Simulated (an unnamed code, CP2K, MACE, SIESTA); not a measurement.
**Wurtzite SiC, size series (200 atoms): one structure in several programs**

Wanted: errors of other methods on wurtzite SiC, size series (200 atoms). A plane-wave run serves as the reference.

Program: the unnamed code. Level of theory: Kohn-Sham DFT, PBE, PAW, plane waves. Results are calculated unless marked as measured.

## Step 1: The structure

The cell holds 200 atoms: 100 Si and 100 C. Cell: a = 15.380 Å, b = 15.380 Å, c = 10.096 Å, α = 90.0°, β = 90.0°, γ = 120.0°. It derives from SiC (wurtzite), repeated 5×5×2. Wurtzite SiC (a = 3.076 Å, c = 5.048 Å), 5 x 5 x 2 conventional cells; every coordinate displaced by a Gaussian of 0.08 Å. Then every atom was moved at random, 0.03 Å r.m.s. a Cartesian component.

## Step 2: The reference run

The PAW files are the set soft_2.

input.yaml

```yaml
crystal:
  lattice:
    - [15.38, 0.0, 0.0]
    - [-7.69, 13.31947, 0.0]
    - [0.0, 0.0, 10.096]
  atoms:
    - { symbol: Si, position: [0.00742, 0.00316, 0.00431] }
    - { symbol: C, position: [0.06208, 0.1373, 0.06456] }
    - { symbol: Si, position: [0.06802, 0.13814, 0.25493] }
    - { symbol: C, position: [0.00452, 0.00583, 0.30545] }
    [... 190 atom lines left out ...]
    - { symbol: Si, position: [0.86055, 0.93484, 0.25631] }
    - { symbol: C, position: [0.78911, 0.79427, 0.30911] }
    - { symbol: Si, position: [0.7926, 0.78855, 0.49401] }
    - { symbol: C, position: [0.87591, 0.93207, 0.56629] }
    - { symbol: Si, position: [0.86775, 0.9324, 0.74425] }
    - { symbol: C, position: [0.7992, 0.80155, 0.81566] }
kpoints:
  mp_grid: { grid: [1, 1, 1] }
hamiltonian:
  xc: pbe
scf:
  occupations: { method: fermi_dirac, width: 0.05 }
output:
  forces: true
  eigenvalues: true
```

On the command line:

```console
> dft run input.yaml --threads 8 --pin off --max-ram 31232MiB --backend cpu --events-out ev --progress --plain --runs-dir out
```

The log of the run:

```text
[...]
Pseudopotentials: kind: paw
Pseudopotential: Si, paw, valence charge 4, recommended cutoff 420 eV (normal), Si.paw
Pseudopotential: C, paw, valence charge 4, recommended cutoff 420 eV (normal), C.paw
[... 5 lines on functional and potentials left out ...]
Crystal: 200 atoms, lattice volume = 2068.200 Å³
Basis set: ecut = 420 eV, 40401 PW (Γ), exchange–correlation on 216×216×144 points (8 copies of the dense FFT grid, shifted against one another)
Bands: 600, of which v1, the nominal top of the filled ones, is band 400 counted from 1 (399 counted from 0)
Symmetry: 1 space group operations
Space group: P1 (ITA 1), of the structure as read, at distance tolerance 1.3e-4 Å
k-points: 1
[... 5 lines on functional and potentials left out ...]
Initial density: superposition of atomic densities (neutral atoms: chi_scale 0, normalization atom), corrected by the library's trained network
Initial wavefunctions: pseudopotential atomic-orbital guess
[...]
SCF iter   1: F=—  HF=-88655.204386 eV  |F-HF|=—  |Δ(HF+E_count)|=         —  Δρ=3.49e-3  dr2=5.33e-1  ethr=1.77e-3  ⟨swp⟩=6.0  Hψ=2784  notcnv=0  defer=94
preconditioner: auto → Resta (q_TF=auto, 2.329 Å⁻¹)  ε∞=4.9  [insulator: Δε(μ)=1.644 eV  Ē_g=11.669 eV  σ=0.050 eV  W_gap=1.00  n_scr=438 (ndim 8)  ℏωp=23.1 eV  f_vac=0.000  D(μ)=0.00/eV (n_scr^D=0)  ε∞_Penn≈4.9]
SCF iter   2: F=—  HF=-88655.148264 eV  |F-HF|=—  |Δ(HF+E_count)|=   5.61e-2  Δρ=1.88e-3  dr2=1.79e-1  ethr=6.66e-5  ⟨swp⟩=2.0  Hψ=904  notcnv=0  defer=160
SCF iter   3: F=—  HF=-88655.123465 eV  |F-HF|=—  |Δ(HF+E_count)|=   2.48e-2  Δρ=3.69e-4  dr2=5.88e-3  ethr=2.23e-5  ⟨swp⟩=2.0  Hψ=636  notcnv=0  defer=24
automatic band count: iteration 3 solves 464 bands in place of 600: the levels show a gap, and the empty bands left out lie too high to hold charge; the band table lists the bands solved (type scf.n_extra_bands for more)
SCF iter   4: F=—  HF=-88655.122645 eV  |F-HF|=—  |Δ(HF+E_count)|=   8.20e-4  Δρ=1.12e-4  dr2=3.88e-4  ethr=7.35e-7  ⟨swp⟩=2.0  Hψ=719  notcnv=0  defer=24
SCF iter   5: F=—  HF=-88655.122653 eV  |F-HF|=—  |Δ(HF+E_count)|=   8.40e-6  Δρ=2.85e-5  dr2=1.94e-5  ethr=4.85e-8  ⟨swp⟩=2.0  Hψ=819  notcnv=0  defer=24
SCF iter   6: F=—  HF=-88655.123743 eV  |F-HF|=—  |Δ(HF+E_count)|=   1.09e-3  Δρ=7.34e-6  dr2=8.62e-7  ethr=2.43e-9  ⟨swp⟩=2.0  Hψ=864  notcnv=0  defer=45
SCF iter   7: F=-88655.123743 eV  HF=-88655.123743 eV  |F-HF|=4.28e-9  |Δ(HF+E_count)|=   1.94e-7  Δρ=1.11e-6  dr2=2.48e-8  ethr=1.25e-11  ⟨swp⟩=11.0  Hψ=2024  notcnv=0
SCF 1 converged in 7 iterations: F = -88655.123743 eV  dr2 = 2.48e-8
[...]
SCF converged after 7 iterations
Free energy (F): -88655.123743 eV
Harris-Foulkes:  -88655.123743 eV  (|F-HF|=4.28e-9)
Internal energy: -88655.123742 eV  (E = F + TS)
E sigma→0 (E₀):  -88655.123742 eV
Entropy (-TS):   -0.000001 eV (-0.000 meV/atom)
Fermi energy:    10.909178 eV
--- Per-component energies (eV) ---
[...]
Σ components = -88655.123743   (vs F -88655.123743, Δ=0.00e0)
--- Forces (eV/Å), atoms counted from 1 ---
  atom   1  Si    -2.66131845    -0.36339234    -0.06520894
  atom   2  C      6.28953701    -3.07847780     1.05653113
  atom   3  Si    -0.09346452    -0.56030388    -0.90117576
  atom   4  C     -2.34289426    -1.50638778     1.43830345
[...]
atom 200  C     -0.54916092    -1.64041810    -4.60687559
  max |Σ_I F_I| component: 2.23e-5 eV/Å
--- Band table (eV) ---
  k-point 0: bands = ["-6.3747", "-5.8802", "-5.8440", "-5.7461", [... 448 levels ...], "14.0844", "14.0928", "14.1322", "14.1605", "14.1707", "14.2061", "14.2290", "14.2415", "14.2789", "14.3076", "14.3334", "14.3642"]
```

Run time: 26 s. Hardware: 8 threads of Arm Neoverse V1, shared host; peak memory 3.3 GiB; 3 min of CPU time.

The column dr2 measures how far the density is from self-consistency, as an energy; F and HF (Harris–Foulkes) agree once it is small.

The run gave:

```
free energy                                      : -88655.1237 eV
free energy per atom                             : -443.2756 eV/atom
SCF cycles                                       : 7
r.m.s. force component                           : 2.716 eV/Å
longest force                                    : 11.91 eV/Å
Fermi energy                                     : 10.91 eV
gap (highest filled to lowest empty level) : 1.512 eV
```

Neighbours are counted within 2.28 Å (C-Si), cutoffs set anew for this text.

Length of the force by element and coordination:

| element | coordination | atoms | mean length of the force (eV/Å) | spread | least | most |
| --- | --- | --- | --- | --- | --- | --- |
| C | all | 100 | 3.97 | 2.03 | 0.605 | 10.6 |
| C | 3 | 2 | 5.67 | 0.648 | 5.02 | 6.32 |
| C | 4 | 98 | 3.94 | 2.04 | 0.605 | 10.6 |
| Si | all | 100 | 4.39 | 2.25 | 1.01 | 11.9 |
| Si | 3 | 2 | 4.63 | 0.415 | 4.22 | 5.05 |
| Si | 4 | 98 | 4.39 | 2.27 | 1.01 | 11.9 |

The levels nearest the highest filled one (over half full), pooled over k-points and spins:

| level less the highest filled one (eV) | occupation |
| --- | --- |
| -0.451 | 2 |
| -0.424 | 2 |
| -0.384 | 2 |
| -0.222 | 2 |
| -0.136 | 2 |
| 0 | 2 |
| 1.51 | 0 |
| 1.73 | 0 |
| 1.80 | 0 |
| 1.85 | 0 |
| 1.97 | 0 |
| 2.01 | 0 |

## Step 3: What was run beside it

The programs:
- CP2K 2026.2: Gaussian basis with GTH pseudopotentials and a plane-wave density; labels give functional, basis (MOLOPT sets; SR short-range, UZH the newer set with its own potentials), grid cutoff/relative cutoff and solver (OT: orbital transformation; TRS4, TC2, SIGN: linear-scaling purification with its sparsity filter), or its built-in tight binding.
- MACE: machine-learned potential, published weights.
- SIESTA 5.4.2: numerical atomic orbitals, whose automatically made sets are far from complete, with PseudoDojo norm-conserving potentials that we converted to its format (checked against plane waves on the same files for H, C, O, Si, Ge and Ca alone); labels give functional, basis size, energy shift and mesh cutoff.

All use the same cell and atoms; the electronic-structure runs use the same k-mesh, and an electronic temperature of 580 K (0.05 eV) where levels are smeared.

Differences are against the plane-wave reference, forces as r.m.s. over components; share is that over the reference's r.m.s. force, slope the least-squares factor from reference forces to these. Total energies of different programs have different zeros and aren't compared.

| run | Δ force, r.m.s. (meV/Å) | share (%) | slope | Δ gap (eV) | cores | CPU time | memory (GiB) |
| --- | --- | --- | --- | --- | --- | --- | --- |
| reference | - | - | - | - | 8 | 3 min | 3.3 |
| CP2K PBE, DZVP-MOLOPT-SR, 337/40 Ry, OT DIIS | 37.8 | 1.39 | 1.002 | 0.0362 | 4 | - | - |
| CP2K PBE, SZV-MOLOPT-SR, 337/40 Ry, OT DIIS (coarse) | 828 | 30.5 | 1.262 | 1.86 | 4 | - | - |
| CP2K PBE, SZV-MOLOPT-SR, 337/40 Ry, SIGN filter 1e-06, SCF 1e-06 (coarse) | 838 | 30.8 | 1.265 | - | 4 | - | - |
| MACE MP-0b2 small potential | 337 | 12.4 | 1.006 | - | 4 | - | - |
| SIESTA PBE, DZP, shift 0.01 Ry, mesh 250 Ry | 151 | 5.56 | 1.049 | -0.0215 | 4 | - | - |
| SIESTA PBE, SZ, shift 0.02 Ry, mesh 250 Ry (coarse) | 993 | 36.5 | 1.327 | 1.39 | 4 | - | - |

Rows marked coarse were listed beforehand as settings not expected to be converged; some can still land near the reference.

CPU time is summed over cores on a shared host, where runs went side by side, so it is rough.

Runs without a result: SIESTA PBE, SZ, shift 0.02 Ry, mesh 250 Ry, order-N, radius 4.5 Å, eta -2.16 eV (cut off at its time limit).

Mean charges by element (e), by run and scheme:

| run | scheme | Si | C |
| --- | --- | --- | --- |
| CP2K PBE, DZVP-MOLOPT-SR, 337/40 Ry, OT DIIS | Mulliken | +0.40 | -0.40 |
| CP2K PBE, DZVP-MOLOPT-SR, 337/40 Ry, OT DIIS | Hirshfeld | +0.30 | -0.30 |
| SIESTA PBE, DZP, shift 0.01 Ry, mesh 250 Ry | Hirshfeld | +0.26 | -0.26 |

Within one program, basis, potentials and functional, energies share a zero. Each run against its twin at the usual cutoff or grid and solver:

| run | twin | Δ energy (meV/atom) | Δ force, r.m.s. (meV/Å) |
| --- | --- | --- | --- |
| CP2K PBE, SZV-MOLOPT-SR, 337/40 Ry, SIGN filter 1e-06, SCF 1e-06 | SZV-MOLOPT-SR, 337/40 Ry, OT DIIS | 0.581 | 84.0 |

## Step 4: Results

| Quantity | Value |
| --- | --- |
| reference r.m.s. force component | 2.72 eV/Å |
| nearest in forces | CP2K PBE, DZVP-MOLOPT-SR, 337/40 Ry, OT DIIS, 1.4 % |
| farthest in forces | SIESTA PBE, SZ, shift 0.02 Ry, mesh 250 Ry (coarse), 37 % |

**Reading.** The PBE runs in local orbitals, coarse settings apart, differ by 1.4 % (CP2K PBE, DZVP-MOLOPT-SR, 337/40 Ry, OT DIIS) to 5.6 % (SIESTA PBE, DZP, shift 0.01 Ry, mesh 250 Ry); basis, grid and potentials can all enter. Machine-learned potentials differ by 12 % (MACE MP-0b2 small potential); they were trained on other programs' data. Runs with settings chosen to be coarse differ by 30 % (CP2K PBE, SZV-MOLOPT-SR, 337/40 Ry, OT DIIS) to 37 % (SIESTA PBE, SZ, shift 0.02 Ry, mesh 250 Ry), their programs' other errors included. SIESTA PBE, SZ, shift 0.02 Ry, mesh 250 Ry stiffens the forces by a factor of 1.33 while following their directions (correlation 0.993); the slopes of the 2 SIESTA runs lie between 1.05 and 1.33. At the same functional, gaps differ from the reference's 1.51 eV by between -0.02 and +1.86 eV. A likely cause of the wide gaps: compact atomic orbitals describe empty levels worse than filled ones. These are spacings on the run's k-points, which needn't hold the band edges. Charges hang on scheme and program or settings: among these rows the mean for Si runs from +0.26 to +0.40 e. In the reference: filled and empty levels are parted by 1.51 eV at Γ alone; the mesh holds the band edges only if they fold onto it, so the gap at this level can be narrower or closed, while semilocal functionals tend to narrow gaps against experiment. Machine-learned potentials mimic data converged in k, so the reference's own k-point error enters their differences. The electronic-structure runs sample only Γ, in a cell whose shortest periodic width is 10 Å.

[Also dropped from logs without a mark: logging warnings of Python, and SIESTA's first energy breakdown and zero terms.]

[Logs are printed without paths, hosts, clocks, repeated set-up lines and the standing remarks that a program may print on its own settings, such as how far it seeks lower states.]

[Hosts, paths, dates, database ids (printed as entryN), source tags and the programs' standing remarks are cut or masked in the printed files.]
